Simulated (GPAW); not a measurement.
Computed results, one entry a study.

## H/Cu(100): work function by functional and basis

The cell holds 5 atoms: 4 Cu and 1 H. Its edges and angles: a = 2.553 Å, b = 2.553 Å, c = 19.915 Å, α = 90.0°, β = 90.0°, γ = 90.0°. Vacuum lies along c.

* method: GPAW, PAW setups; slab in vacuum (and 2 further levels or steps)
* program: GPAW 26.7.0
* settings of one run: mode pw, cutoff 500 eV, PBE, k mesh (12, 12), fermi-dirac smearing, smearing width 0.1 eV, nbands 160, dipole on, probe 4.8 Å
* cost: 9 runs, 42 min in all on 1 thread of Arm Neoverse V1, shared host (the runs of this entry)
* notes: The in-plane lattice was kept as typed, which isn’t the functional’s own and leaves some strain; spin-orbit coupling and temperature are left out.
* work function, upper and lower face: 4.370 and 4.548 eV
* dipole along the normal: 0.00640 e Å

With plane waves and PBE the work function is 4.37 eV on the upper face and 4.55 eV on the lower. The two faces differ by 0.18 eV, the step that the slab's dipole makes (e p/(ε0 A) gives 0.18 eV), so the dipole layer is needed.

[Hosts, paths, dates, database ids (printed as entryN), source tags and the programs' standing remarks are cut or masked in the printed files.]
